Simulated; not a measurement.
# Doped leads and a thin layer: GaN/AlN, part 3 of 4

Wanted: conductance against doping for GaN/AlN. The lead is GaN wurtzite(0001) and the layer set into it AlN wurtzite(0001), on a common net of side 3.22 Å (+0.0 % and +2.9 % against typed lattice constants near PBE's). Layer spacings come from each crystal relaxed along the normal on that net, and the joins take bond lengths estimated from both crystals. The first steps treat the bulk crystals alone.

PBE DFT, plane waves, PAW files (the session's first sound run).

So far. Step 3 (The bulk crystal and its band edges, strain 0, crystal …): The searched edges give 1.71 eV, as on the mesh. Step 5 (Band edges, strain 0.0288, crystal AlN wurtzite(0001)): The searched edges give 3.47 eV, as on the mesh.

## (6) Conductance between doped leads, carrier density 2e21 holes a cm³

This step: PBE DFT, plane waves, PAW files; ballistic transmission by layer matching, the first crystal as both leads.

System of this step: GaN (24) / AlN (8). The cell holds 32 atoms: 16 N, 12 Ga and 4 Al. Its edges and angles: a = 3.220 Å, b = 3.220 Å, c = 41.312 Å, α = 90.0°, β = 90.0°, γ = 120.0°. Regions: 0: GaN, 24 atoms (12 N and 12 Ga); 1: AlN, 8 atoms (4 N and 4 Al). The structure's axis is c. The cell carries charge +0.74191.

A background charge fills the lead's band edge, with occupations at 300 K and a denser mesh for the small Fermi surface.

Input file input.yaml:

```yaml
crystal:
  lattice:
    - [3.22, 0.0, 0.0]
    - [-1.61, 2.7886018002, 0.0]
    - [0.0, 0.0, 41.3123235446]
  atoms:
    - { symbol: "N", position: [0.3333333333, 0.6666666667, 0.0] }
    - { symbol: Ga, position: [0.6666666667, 0.3333333333, 0.0156154257] }
    - { symbol: "N", position: [0.6666666667, 0.3333333333, 0.0634361088] }
    - { symbol: Ga, position: [0.3333333333, 0.6666666667, 0.0790515345] }
    - { symbol: "N", position: [0.3333333333, 0.6666666667, 0.1268722175] }
    - { symbol: Ga, position: [0.6666666667, 0.3333333333, 0.1424876432] }
    - { symbol: "N", position: [0.6666666667, 0.3333333333, 0.1903083263] }
    - { symbol: Ga, position: [0.3333333333, 0.6666666667, 0.205923752] }
    - { symbol: "N", position: [0.3333333333, 0.6666666667, 0.253744435] }
    - { symbol: Ga, position: [0.6666666667, 0.3333333333, 0.2693598607] }
    - { symbol: "N", position: [0.6666666667, 0.3333333333, 0.3171805438] }
    - { symbol: Ga, position: [0.3333333333, 0.6666666667, 0.3327959695] }
    - { symbol: "N", position: [0.3333333333, 0.6666666667, 0.3806166525] }
    - { symbol: Ga, position: [0.6666666667, 0.3333333333, 0.3962320783] }
    - { symbol: "N", position: [0.6666666667, 0.3333333333, 0.4440527613] }
    - { symbol: Ga, position: [0.3333333333, 0.6666666667, 0.459668187] }
    - { symbol: "N", position: [0.3333333333, 0.6666666667, 0.5074888701] }
    - { symbol: Ga, position: [0.6666666667, 0.3333333333, 0.5231042958] }
    - { symbol: "N", position: [0.6666666667, 0.3333333333, 0.5709249788] }
    - { symbol: Ga, position: [0.3333333333, 0.6666666667, 0.5865404045] }
    - { symbol: "N", position: [0.3333333333, 0.6666666667, 0.6343610876] }
    - { symbol: Ga, position: [0.6666666667, 0.3333333333, 0.6499765133] }
    - { symbol: "N", position: [0.6666666667, 0.3333333333, 0.6977971963] }
    - { symbol: Ga, position: [0.3333333333, 0.6666666667, 0.713412622] }
    - { symbol: "N", position: [0.3333333333, 0.6666666667, 0.7606921561] }
    - { symbol: Al, position: [0.6666666667, 0.3333333333, 0.7738875032] }
    - { symbol: "N", position: [0.6666666667, 0.3333333333, 0.8203838299] }
    - { symbol: Al, position: [0.3333333333, 0.6666666667, 0.833579177] }
    - { symbol: "N", position: [0.3333333333, 0.6666666667, 0.8800755036] }
    - { symbol: Al, position: [0.6666666667, 0.3333333333, 0.8932708507] }
    - { symbol: "N", position: [0.6666666667, 0.3333333333, 0.9397671773] }
    - { symbol: Al, position: [0.3333333333, 0.6666666667, 0.9529625244] }
total_charge: 0.74191
kpoints:
  mp_grid: { grid: [18, 18, 3] }
scf:
  occupations: { method: fermi_dirac, width: 0.02585 }
  max_iter: 120
hamiltonian:
  xc: pbe
output:
  eigenvalues: true
  transmission: { leads: [[10, 14]], kmesh: [36, 36] }
  write_potential: true
  write_density: true
  volumetric_format: npy
```

Command:

```bash
> dft run input.yaml --threads 4 --pin off --max-ram 16384MiB --backend cpu --events-out ev --progress --plain --runs-dir out
```

Numbers of over 12 decimals in the logs are rounded to 6 here.

The log of the run:

```text
[...]
Crystal: 32 atoms, lattice volume = 370.956 Å³
Basis set: ecut = 420 eV, 7375 PW (Γ)
Bands: 156, of which v1, the nominal top of the filled ones, is band 124 counted from 1 (123 counted from 0)
Symmetry: 6 space group operations
[...]
k-points: 101 of 972 (time reversal used)
[...]
SCF iter   1: F=—  HF=-53732.053693 eV  |F-HF|=—  |Δ(HF+E_count)|=         —  Δρ=1.05e-1  dr2=3.90e3  ethr=1.77e-3  ⟨swp⟩=6.0  Hψ=58995  notcnv=0  defer=1040
[...]
SCF iter  30: F=-53718.132764 eV  HF=-53718.132764 eV  |F-HF|=9.16e-8  |Δ(HF+E_count)|=   1.12e-8  Δρ=1.08e-6  dr2=9.62e-8  ethr=4.04e-11  ⟨swp⟩=13.8  Hψ=75851  notcnv=0
SCF 1 converged in 30 iterations: F = -53718.132764 eV  dr2 = 9.62e-8
[...]
transmission: 663 of 6604 steps passed
transmission: 1323 of 6604 steps passed
[...]
transmission: 6604 of 6604 steps passed
Second SCF, for the conductance: iteration 1, dr2 2.047e-4 eV
Second SCF, for the conductance: iteration 2, dr2 7.350e-5 eV
Second SCF, for the conductance: iteration 3, dr2 5.818e-5 eV
Second SCF, for the conductance: iteration 4, dr2 1.293e-5 eV
Second SCF, for the conductance: iteration 5, dr2 5.982e-6 eV
Second SCF, for the conductance: iteration 6, dr2 3.660e-7 eV
Second SCF, for the conductance: iteration 7, dr2 8.524e-7 eV
Second SCF, for the conductance: iteration 8, dr2 1.549e-7 eV
Second SCF, for the conductance: iteration 9, dr2 6.850e-8 eV
transmission: 663 of 6604 steps passed
transmission: 1323 of 6604 steps passed
[...]
transmission: 6604 of 6604 steps passed
SCF converged after 30 iterations
Free energy (F): -53718.132764 eV
[...]
Internal energy: -53718.120843 eV  (E = F + TS)
E sigma→0 (E₀):  -53718.126804 eV
Entropy (-TS):   -0.011921 eV (-0.373 meV/atom)
Fermi energy:    8.384393 eV
[...]
--- Band table (eV; the first three rows and the last of 101) ---
  k-point 0: bands = [... 120 lower, 8.5574, 8.5860, 8.5880, 8.5880, 10.4988, 10.9003, 11.2787, 11.7840, ... 28 higher]
  k-point 1: bands = [... 120 lower, 8.5577, 8.5577, 8.5880, 8.5880, 10.5115, 10.8670, 11.3284, 11.7156, ... 28 higher]
  k-point 2: bands = [... 120 lower, 8.4833, 8.5291, 8.5607, 8.5697, 10.7737, 11.1108, 11.4654, 11.9337, ... 28 higher]
  k-point 100: bands = [... 120 lower, 7.1689, 7.1723, 7.5860, 7.6098, 13.8780, 13.9529, 14.2071, 14.3848, ... 28 higher]
--- Transmission ---
  basis      : 85 plane waves across, 52 finite elements along
  points     : 127, standing for a mesh of 36 x 36
  filling    : by a second SCF (9 iterations) under fermi_dirac of width 0.025852 eV on a mesh of 36 x 36 x 5, whose Fermi level is 8.385489 eV
  energies   : 21 from -0.258520 to 0.258520 eV about the Fermi level, 0.025852 eV apart; the leads are filled to 0.000000 eV, and channels, transmission and decay are at 0.000000 eV
  crystal 0  : N2Ga2, at the sites [10, 14], period 5.2414 Å, over 31.45 Å; its Hamiltonian steps by up to 4.4 meV
    offset         : up to 0.0000 Å between an atom of the period and one for which it stands
    filled         : 3.6 meV over the level at which it is neutral
    channels       : 1.412037e-1 a spin
    conductance    : 1.2621e14 S/m² at 300 K; may be off by some 0.0 % by where its bands' edges are placed, 6.8 % from the k-mesh, 1.9 % from the distance to neutral
    slowest decay  : 0.0823 /Å at (0.0833, 0.0833)
  junction   : crystal 0 to crystal 0, 17.03 to 53.11 Å
    transmission   : 4.125788e-2 a spin
    conductance    : 3.5313e13 S/m² at 300 K (3.4701e13 on every other point, 3.5377e13 on every other energy)
    error estimate : 0.2 % from the energy spacing and 5.8 % from band edges of the leads and from resonances (wavevectors taken as independent; lower de), 6.8 % from the k-mesh, 15.2 % from the steps of its leads' Hamiltonians or their offsets (lay more layers), 3.3 % from the distance to neutral
    resistance     : 2.0394e-2 Ω µm² beyond half of each lead's own
```

Run time: 45 min. Hardware: 4 threads of Arm Neoverse V1, shared host; peak memory 14 GiB; 3 h of CPU time.

This step gave:

* free energy: -53718.1328 eV
* Fermi energy: 8.384 eV
* transmission at the Fermi level (a spin, zone mean): 0.04126
* channels of the lower lead: 0.1412
* potential step in the lower lead: 4.4 meV
* ballistic conductance of the lower lead: 1.26e14 S/m²
* junction conductance: 3.53e13 S/m²
* error estimates by source, in the log's order: 0.2, 5.8, 6.8, 15.2, 3.3 %
* resistance-area product beyond the leads: 0.02039 Ω um²

One spin. The transmission, zone mean by energy, zero at the Fermi level of the second SCF:

| energy (eV) | transmission, zone mean |
| --- | --- |
| -0.259 | 0.154 |
| -0.233 | 0.145 |
| -0.207 | 0.134 |
| -0.181 | 0.116 |
| -0.155 | 0.110 |
| -0.129 | 0.0998 |
| -0.103 | 0.0876 |
| -0.078 | 0.0728 |
| -0.052 | 0.0603 |
| -0.026 | 0.0478 |
| 0.000 | 0.0413 |
| 0.026 | 0.0301 |
| 0.052 | 0.0215 |
| 0.078 | 0.0136 |
| 0.103 | 0.00688 |
| 0.129 | 0.00245 |
| 0.155 | 6.4e-4 |
| 0.181 | 9.9e-7 |
| 0.207 | 0 |
| 0.233 | 0 |
| 0.259 | 0 |

One spin. The open channels, zone mean by energy, zero at the Fermi level of the second SCF:

| energy (eV) | open channels, zone mean |
| --- | --- |
| -0.259 | 0.345 |
| -0.233 | 0.336 |
| -0.207 | 0.312 |
| -0.181 | 0.280 |
| -0.155 | 0.271 |
| -0.129 | 0.262 |
| -0.103 | 0.234 |
| -0.078 | 0.201 |
| -0.052 | 0.188 |
| -0.026 | 0.164 |
| 0.000 | 0.141 |
| 0.026 | 0.132 |
| 0.052 | 0.0995 |
| 0.078 | 0.0949 |
| 0.103 | 0.0764 |
| 0.129 | 0.0440 |
| 0.155 | 0.0208 |
| 0.181 | 0.00617 |
| 0.207 | 0 |
| 0.233 | 0 |
| 0.259 | 0 |

Transmission over k1 and k2. At 0.0000 eV from the Fermi level.

Values, 12 rows by 16 columns, each cell a mean:
```
0.000 0.000 0.000 0.000 0.000 0.000 0.000 0.000 0.000 0.000 0.000 0.000 0.000 0.000 0.000 0.000
0.000 0.000 0.000 0.000 0.000 0.000 0.000 0.000 0.000 0.000 0.000 0.000 0.000 0.000 0.000 0.000
0.000 0.000 0.000 0.000 0.000 0.000 0.000 0.000 0.000 0.000 0.000 0.000 0.000 0.000 0.000 0.000
0.000 0.000 0.000 0.000 0.000 0.000 0.000 0.000 0.000 0.000 0.000 0.000 0.000 0.000 0.000 0.000
0.000 0.000 0.000 0.000 0.000 0.087 0.591 0.596 0.401 0.072 0.000 0.000 0.000 0.000 0.000 0.000
0.000 0.000 0.000 0.000 0.000 0.087 0.573 0.659 0.709 0.571 0.093 0.000 0.000 0.000 0.000 0.000
0.000 0.000 0.000 0.000 0.000 0.000 0.227 0.583 0.654 0.574 0.422 0.000 0.000 0.000 0.000 0.000
0.000 0.000 0.000 0.000 0.000 0.000 0.000 0.078 0.336 0.436 0.171 0.000 0.000 0.000 0.000 0.000
0.000 0.000 0.000 0.000 0.000 0.000 0.000 0.000 0.000 0.000 0.000 0.000 0.000 0.000 0.000 0.000
0.000 0.000 0.000 0.000 0.000 0.000 0.000 0.000 0.000 0.000 0.000 0.000 0.000 0.000 0.000 0.000
0.000 0.000 0.000 0.000 0.000 0.000 0.000 0.000 0.000 0.000 0.000 0.000 0.000 0.000 0.000 0.000
0.000 0.000 0.000 0.000 0.000 0.000 0.000 0.000 0.000 0.000 0.000 0.000 0.000 0.000 0.000 0.000
```
Columns: k1 (b1) from -0.5 to 0.472; rows upwards: k2 (b2) from -0.5 to 0.472.

Open channels of the lower lead over k1 and k2. At 0.0000 eV from the Fermi level.

Ten even steps from '0' (0.00) to '9' (3.00), each cell a mean:
```
000000000000000000000000000000000000
000000000000000000000000000000000000
000000000000000000000000000000000000
000000000000000000000000000000000000
000000000000000000000000000000000000
000000000000000000000000000000000000
000000000000000000000000000000000000
000000000000024444200000000000000000
000000000000066666662000000000000000
000000000000066667766510000000000000
000000000000046669986662000000000000
000000000000004666886666000000000000
000000000000000156666666000000000000
000000000000000002466664000000000000
000000000000000000000000000000000000
000000000000000000000000000000000000
000000000000000000000000000000000000
000000000000000000000000000000000000
000000000000000000000000000000000000
000000000000000000000000000000000000
000000000000000000000000000000000000
000000000000000000000000000000000000
```
Columns: k1 (b1) from -0.5 to 0.472; rows upwards: k2 (b2) from -0.5 to 0.472.

G = 3.5e13 S/m² (1/G = 0.0283 Ω µm²). The largest error estimate is 15 %, from the leads' potential steps. In the worse lead the potential repeats within 4.4 meV, which the program lets pass, though it still puts 15 % of error on the junction's conductance through them.

## (7) Conductance between doped leads, carrier density 5e20 holes a cm³

Another carrier density.

Changes to input.yaml since step 6:

```diff
@@ -38,3 +38,3 @@
     - { symbol: Al, position: [0.3333333333, 0.6666666667, 0.9529625244] }
-total_charge: 0.74191
+total_charge: 0.18548
 kpoints:
```

The log of the run:

```text
[...]
Crystal: 32 atoms, lattice volume = 370.956 Å³
Basis set: ecut = 420 eV, 7375 PW (Γ)
Bands: 156, of which v1, the nominal top of the filled ones, is band 124 counted from 1 (123 counted from 0)
Symmetry: 6 space group operations
[...]
k-points: 101 of 972 (time reversal used)
[...]
SCF iter   1: F=—  HF=-53713.643562 eV  |F-HF|=—  |Δ(HF+E_count)|=         —  Δρ=4.40e-3  dr2=2.12e0  ethr=1.77e-3  ⟨swp⟩=5.9  Hψ=57318  notcnv=0  defer=784
[...]
SCF iter  32: F=-53713.415701 eV  HF=-53713.415701 eV  |F-HF|=8.26e-8  |Δ(HF+E_count)|=   4.71e-9  Δρ=8.46e-7  dr2=8.33e-8  ethr=4.04e-11  ⟨swp⟩=11.8  Hψ=66695  notcnv=0
SCF 1 converged in 32 iterations: F = -53713.415701 eV  dr2 = 8.33e-8
[...]
transmission: 663 of 6604 steps passed
transmission: 1323 of 6604 steps passed
[...]
transmission: 6604 of 6604 steps passed
Second SCF, for the conductance: iteration 1, dr2 2.548e-5 eV
Second SCF, for the conductance: iteration 2, dr2 7.848e-6 eV
Second SCF, for the conductance: iteration 3, dr2 6.909e-6 eV
Second SCF, for the conductance: iteration 4, dr2 1.563e-6 eV
Second SCF, for the conductance: iteration 5, dr2 9.588e-7 eV
Second SCF, for the conductance: iteration 6, dr2 7.501e-7 eV
Second SCF, for the conductance: iteration 7, dr2 5.717e-7 eV
Second SCF, for the conductance: iteration 8, dr2 2.884e-7 eV
Second SCF, for the conductance: iteration 9, dr2 1.495e-7 eV
Second SCF, for the conductance: iteration 10, dr2 5.562e-8 eV
transmission: 663 of 6604 steps passed
transmission: 1323 of 6604 steps passed
[...]
transmission: 6604 of 6604 steps passed
SCF converged after 32 iterations
Free energy (F): -53713.415701 eV
[...]
Internal energy: -53713.409753 eV  (E = F + TS)
E sigma→0 (E₀):  -53713.412727 eV
Entropy (-TS):   -0.005948 eV (-0.186 meV/atom)
Fermi energy:    8.607450 eV
[...]
--- Band table (eV; the first three rows and the last of 101) ---
  k-point 0: bands = [... 120 lower, 8.6588, 8.6588, 8.7138, 8.7138, 10.5513, 10.9458, 11.3073, 11.8242, ... 28 higher]
  k-point 1: bands = [... 120 lower, 8.6589, 8.6589, 8.7138, 8.7138, 10.5659, 10.9068, 11.3658, 11.7418, ... 28 higher]
  k-point 2: bands = [... 120 lower, 8.5815, 8.6213, 8.6305, 8.6846, 10.8314, 11.1589, 11.4970, 11.9747, ... 28 higher]
  k-point 100: bands = [... 120 lower, 7.2232, 7.2298, 7.5284, 7.5572, 13.7661, 13.9602, 14.1904, 14.3636, ... 28 higher]
--- Transmission ---
  basis      : 85 plane waves across, 52 finite elements along
  points     : 127, standing for a mesh of 36 x 36
[...]
filled         : 1.3 meV over the level at which it is neutral
    channels       : 4.398148e-2 a spin
[...]
slowest decay  : 0.0844 /Å at (0.0556, 0.0556)
  junction   : crystal 0 to crystal 0, 17.03 to 53.11 Å
    transmission   : 3.781927e-3 a spin
[...]
resistance     : 1.5714e-1 Ω µm² beyond half of each lead's own
```

The job ended after 45 min (4 threads; peak memory 14 GiB; 3 h of CPU time).

This step gave:

| Item | Value |
| --- | --- |
| free energy | -53713.4157 eV |
| Fermi energy | 8.607 eV |
| transmission at the Fermi level (a spin, zone mean) | 0.003782 |
| channels of the lower lead | 0.04398 |
| potential step in the lower lead | 5 meV |
| ballistic conductance of the lower lead | 4.48e13 S/m² |
| junction conductance | 5.57e12 S/m² |
| error estimates by source, in the log's order | 0.5, 7.6, 44.8, 27.6, 2.6 % |
| resistance-area product beyond the leads | 0.1571 Ω um² |

One spin. Transmission, zone mean against energy, zero at the Fermi level of the second SCF:

```
energy (eV)  transmission, zone mean
     -0.259                   0.0575
     -0.233                   0.0509
     -0.207                   0.0438
     -0.181                   0.0368
     -0.155                   0.0323
     -0.129                   0.0274
     -0.103                   0.0224
     -0.078                   0.0192
     -0.052                   0.0164
     -0.026                  0.00873
      0.000                  0.00378
      0.026                   9.2e-4
      0.052                   1.8e-8
      0.078                        0
      0.103                        0
      0.129                        0
      0.155                        0
      0.181                        0
      0.207                        0
      0.233                        0
      0.259                        0
```

One spin. Open channels, zone mean against energy, zero at the Fermi level of the second SCF:

```csv
energy (eV),"open channels, zone mean"
-0.259,0.262
-0.233,0.234
-0.207,0.201
-0.181,0.188
-0.155,0.174
-0.129,0.141
-0.103,0.132
-0.078,0.118
-0.052,0.0949
-0.026,0.0764
0.000,0.0440
0.026,0.0255
0.052,0.0108
0.078,0
0.103,0
0.129,0
0.155,0
0.181,0
0.207,0
0.233,0
0.259,0
```

Transmission over k1 and k2. At 0.0000 eV from the Fermi level; zeros and values more than six decades under the largest are shown at that floor.

log10 of the mean of each cell; the least values stand at a floor. Values, 12 rows by 16 columns:
```
-6.2 -6.2 -6.2 -6.2 -6.2 -6.2 -6.2 -6.2 -6.2 -6.2 -6.2 -6.2 -6.2 -6.2 -6.2 -6.2
-6.2 -6.2 -6.2 -6.2 -6.2 -6.2 -6.2 -6.2 -6.2 -6.2 -6.2 -6.2 -6.2 -6.2 -6.2 -6.2
-6.2 -6.2 -6.2 -6.2 -6.2 -6.2 -6.2 -6.2 -6.2 -6.2 -6.2 -6.2 -6.2 -6.2 -6.2 -6.2
-6.2 -6.2 -6.2 -6.2 -6.2 -6.2 -6.2 -6.2 -6.2 -6.2 -6.2 -6.2 -6.2 -6.2 -6.2 -6.2
-6.2 -6.2 -6.2 -6.2 -6.2 -6.2 -6.1 -5.7 -5.9 -6.2 -6.2 -6.2 -6.2 -6.2 -6.2 -6.2
-6.2 -6.2 -6.2 -6.2 -6.2 -6.2 -5.7 -0.7 -0.7 -1.1 -6.2 -6.2 -6.2 -6.2 -6.2 -6.2
-6.2 -6.2 -6.2 -6.2 -6.2 -6.2 -6.2 -2.1 -0.9 -1.1 -6.2 -6.2 -6.2 -6.2 -6.2 -6.2
-6.2 -6.2 -6.2 -6.2 -6.2 -6.2 -6.2 -6.2 -6.2 -6.2 -6.2 -6.2 -6.2 -6.2 -6.2 -6.2
-6.2 -6.2 -6.2 -6.2 -6.2 -6.2 -6.2 -6.2 -6.2 -6.2 -6.2 -6.2 -6.2 -6.2 -6.2 -6.2
-6.2 -6.2 -6.2 -6.2 -6.2 -6.2 -6.2 -6.2 -6.2 -6.2 -6.2 -6.2 -6.2 -6.2 -6.2 -6.2
-6.2 -6.2 -6.2 -6.2 -6.2 -6.2 -6.2 -6.2 -6.2 -6.2 -6.2 -6.2 -6.2 -6.2 -6.2 -6.2
-6.2 -6.2 -6.2 -6.2 -6.2 -6.2 -6.2 -6.2 -6.2 -6.2 -6.2 -6.2 -6.2 -6.2 -6.2 -6.2
```
Columns: k1 (b1) from -0.5 to 0.472; rows upwards: k2 (b2) from -0.5 to 0.472.

Open channels of the lower lead over k1 and k2. At 0.0000 eV from the Fermi level.

Values, 12 rows by 16 columns, each cell a mean:
```
0.00 0.00 0.00 0.00 0.00 0.00 0.00 0.00 0.00 0.00 0.00 0.00 0.00 0.00 0.00 0.00
0.00 0.00 0.00 0.00 0.00 0.00 0.00 0.00 0.00 0.00 0.00 0.00 0.00 0.00 0.00 0.00
0.00 0.00 0.00 0.00 0.00 0.00 0.00 0.00 0.00 0.00 0.00 0.00 0.00 0.00 0.00 0.00
0.00 0.00 0.00 0.00 0.00 0.00 0.00 0.00 0.00 0.00 0.00 0.00 0.00 0.00 0.00 0.00
0.00 0.00 0.00 0.00 0.00 0.00 0.11 0.33 0.15 0.00 0.00 0.00 0.00 0.00 0.00 0.00
0.00 0.00 0.00 0.00 0.00 0.00 0.33 1.89 1.89 0.48 0.00 0.00 0.00 0.00 0.00 0.00
0.00 0.00 0.00 0.00 0.00 0.00 0.00 0.59 1.67 1.00 0.00 0.00 0.00 0.00 0.00 0.00
0.00 0.00 0.00 0.00 0.00 0.00 0.00 0.00 0.00 0.00 0.00 0.00 0.00 0.00 0.00 0.00
0.00 0.00 0.00 0.00 0.00 0.00 0.00 0.00 0.00 0.00 0.00 0.00 0.00 0.00 0.00 0.00
0.00 0.00 0.00 0.00 0.00 0.00 0.00 0.00 0.00 0.00 0.00 0.00 0.00 0.00 0.00 0.00
0.00 0.00 0.00 0.00 0.00 0.00 0.00 0.00 0.00 0.00 0.00 0.00 0.00 0.00 0.00 0.00
0.00 0.00 0.00 0.00 0.00 0.00 0.00 0.00 0.00 0.00 0.00 0.00 0.00 0.00 0.00 0.00
```
Columns: k1 (b1) from -0.5 to 0.472; rows upwards: k2 (b2) from -0.5 to 0.472.

G = 5.6e12 S/m² (1/G = 0.180 Ω µm²), 0.16 times the step before of this kind. The largest error estimate is 45 %, from the mesh across the current. In the worse lead the potential repeats within 5 meV, which the program lets pass, though it still puts 28 % of error on the junction's conductance through them.

## (8) Conductance between doped leads, carrier density 2e20 holes a cm³

Another carrier density.

Changes to input.yaml since step 7:

```diff
@@ -38,3 +38,3 @@
     - { symbol: Al, position: [0.3333333333, 0.6666666667, 0.9529625244] }
-total_charge: 0.18548
+total_charge: 0.07419
 kpoints:
```

The log of the run:

```text
[...]
Crystal: 32 atoms, lattice volume = 370.956 Å³
Basis set: ecut = 420 eV, 7375 PW (Γ)
Bands: 156, of which v1, the nominal top of the filled ones, is band 124 counted from 1 (123 counted from 0)
Symmetry: 6 space group operations
[...]
k-points: 101 of 972 (time reversal used)
[...]
--- Transmission ---
  basis      : 85 plane waves across, 52 finite elements along
  points     : 127, standing for a mesh of 36 x 36
[...]
filled         : 2.4 meV under the level at which it is neutral
    channels       : 2.546296e-2 a spin
[...]
slowest decay  : 0.0851 /Å at (0.0556, 0.0278)
  junction   : crystal 0 to crystal 0, 17.03 to 53.11 Å
    transmission   : 6.648242e-6 a spin
[...]
resistance     : 1.1055e1 Ω µm² beyond half of each lead's own
[key lines of the parts left out:]
SCF converged after 13 iterations
Free energy (F): -53712.450231 eV
Fermi energy:    8.782390 eV
```

Run time: 50 min. Hardware: 4 threads; peak memory 14 GiB.

G = 9.0e10 S/m² (1/G = 11.1 Ω µm²), 0.016 times the step before of this kind. The largest error estimate is 474 %, from the leads' potential steps. In the worse lead the potential repeats within 76 meV, which the program flags as too much for a lead, so a field runs through the lead, as a polar stacking gives, or the lead is short.

## (9) The runs side by side

This step: Conductance of a barrier between doped leads against the carrier density.

No new run: the results side by side.

Ladder, by row:

```csv
level,run,conductance_crystal_0,G (S/m²),resistance beyond half of each lead's own (Ω µm²),lead_level,core seconds
2e21,converged,1.26e14,3.53e13,0.02039,0,10689
5e20,converged,4.48e13,5.57e12,0.1571,0,10770
2e20,converged,2.12e13,9.01e10,11.05,0,11502
```

(Part 3 of 4 ends here.)

[Logs are printed without paths, hosts, clocks, repeated set-up lines and the standing remarks that a program may print on its own settings, such as how far it seeks lower states.]

[Hosts, paths, dates, database ids (printed as entryN), source tags and the programs' standing remarks are cut or masked in the printed files.]
